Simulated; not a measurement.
Entries from a set of simulations; values are calculated unless marked as measured.

λ, α²F and ρ(T) of Ag-Pt-Ag stack of (111) layers. The cell holds 3 atoms: 2 Ag and 1 Pt. Its edges and angles: a = 2.805 Å, b = 2.805 Å, c = 32.853 Å, α = 90.0°, β = 90.0°, γ = 120.0°. Vacuum lies along c. The calculation used DFT PBE, scalar-relativistic, plane waves, PAW; PAW set soft_1, with cutoff 420 eV, 12×12×1 k-mesh, Methfessel-Paxton occupations, smearing width 0.2 eV, 18×18×1 scattering mesh, 3×3×1 q-mesh, PAW set soft 1 in one of its runs. The run is PBE, q 3×3×1, k 12×12×1, scattering 18×18×1, the coupling constant λ is 0.205 and the log mean phonon energy ħω_log is 10.7 meV. The states at the Fermi level are 0.617 states/eV/spin/cell and the sheet resistance at 300 K is 42.1 Ω per square. The change between its two finest scattering meshes is λ 2 %, resistivity at 300 K 9 % and the time of that run is 5.1 min. It took 10 runs, 17 min in all on 4 threads of Arm Neoverse V2, shared host (the runs of this entry). On the last rung that gave a resistivity at the base settings (q 3×3×1, k 12×12×1, scattering 18×18×1), Ag-Pt-Ag stack of (111) layers has λ = 0.20 and a phonon-limited sheet resistance of 42.1 Ω per square at 300 K. In doubt: the program doubts the meshes or the phonons of the coupling sums (in some of the runs), which bears on λ, Tc and transport values. Values taken over the cell's volume include its vacuum. The program's warnings: eigensolver not converged and symmetry narrowed by fft grid. No spin–orbit coupling, which matters for Pt. The structure is a hand-built model. By the run's own test, which takes the component that moves most, the resistivity at 300 K moves by 9 % between its two finest scattering meshes, so it is not converged. In the run quoted no mode is imaginary at the wavevectors of the 3×3×1 mesh; wavevectors off that mesh are interpolated. Only scattering by harmonic phonons counts; impurities, grain boundaries and thermal expansion are left out. The structure was built by hand as an ordered model, and its stability against other phases was not tested.

[Hosts, paths, dates, database ids (printed as entryN), source tags and the programs' standing remarks are cut or masked in the printed files.]
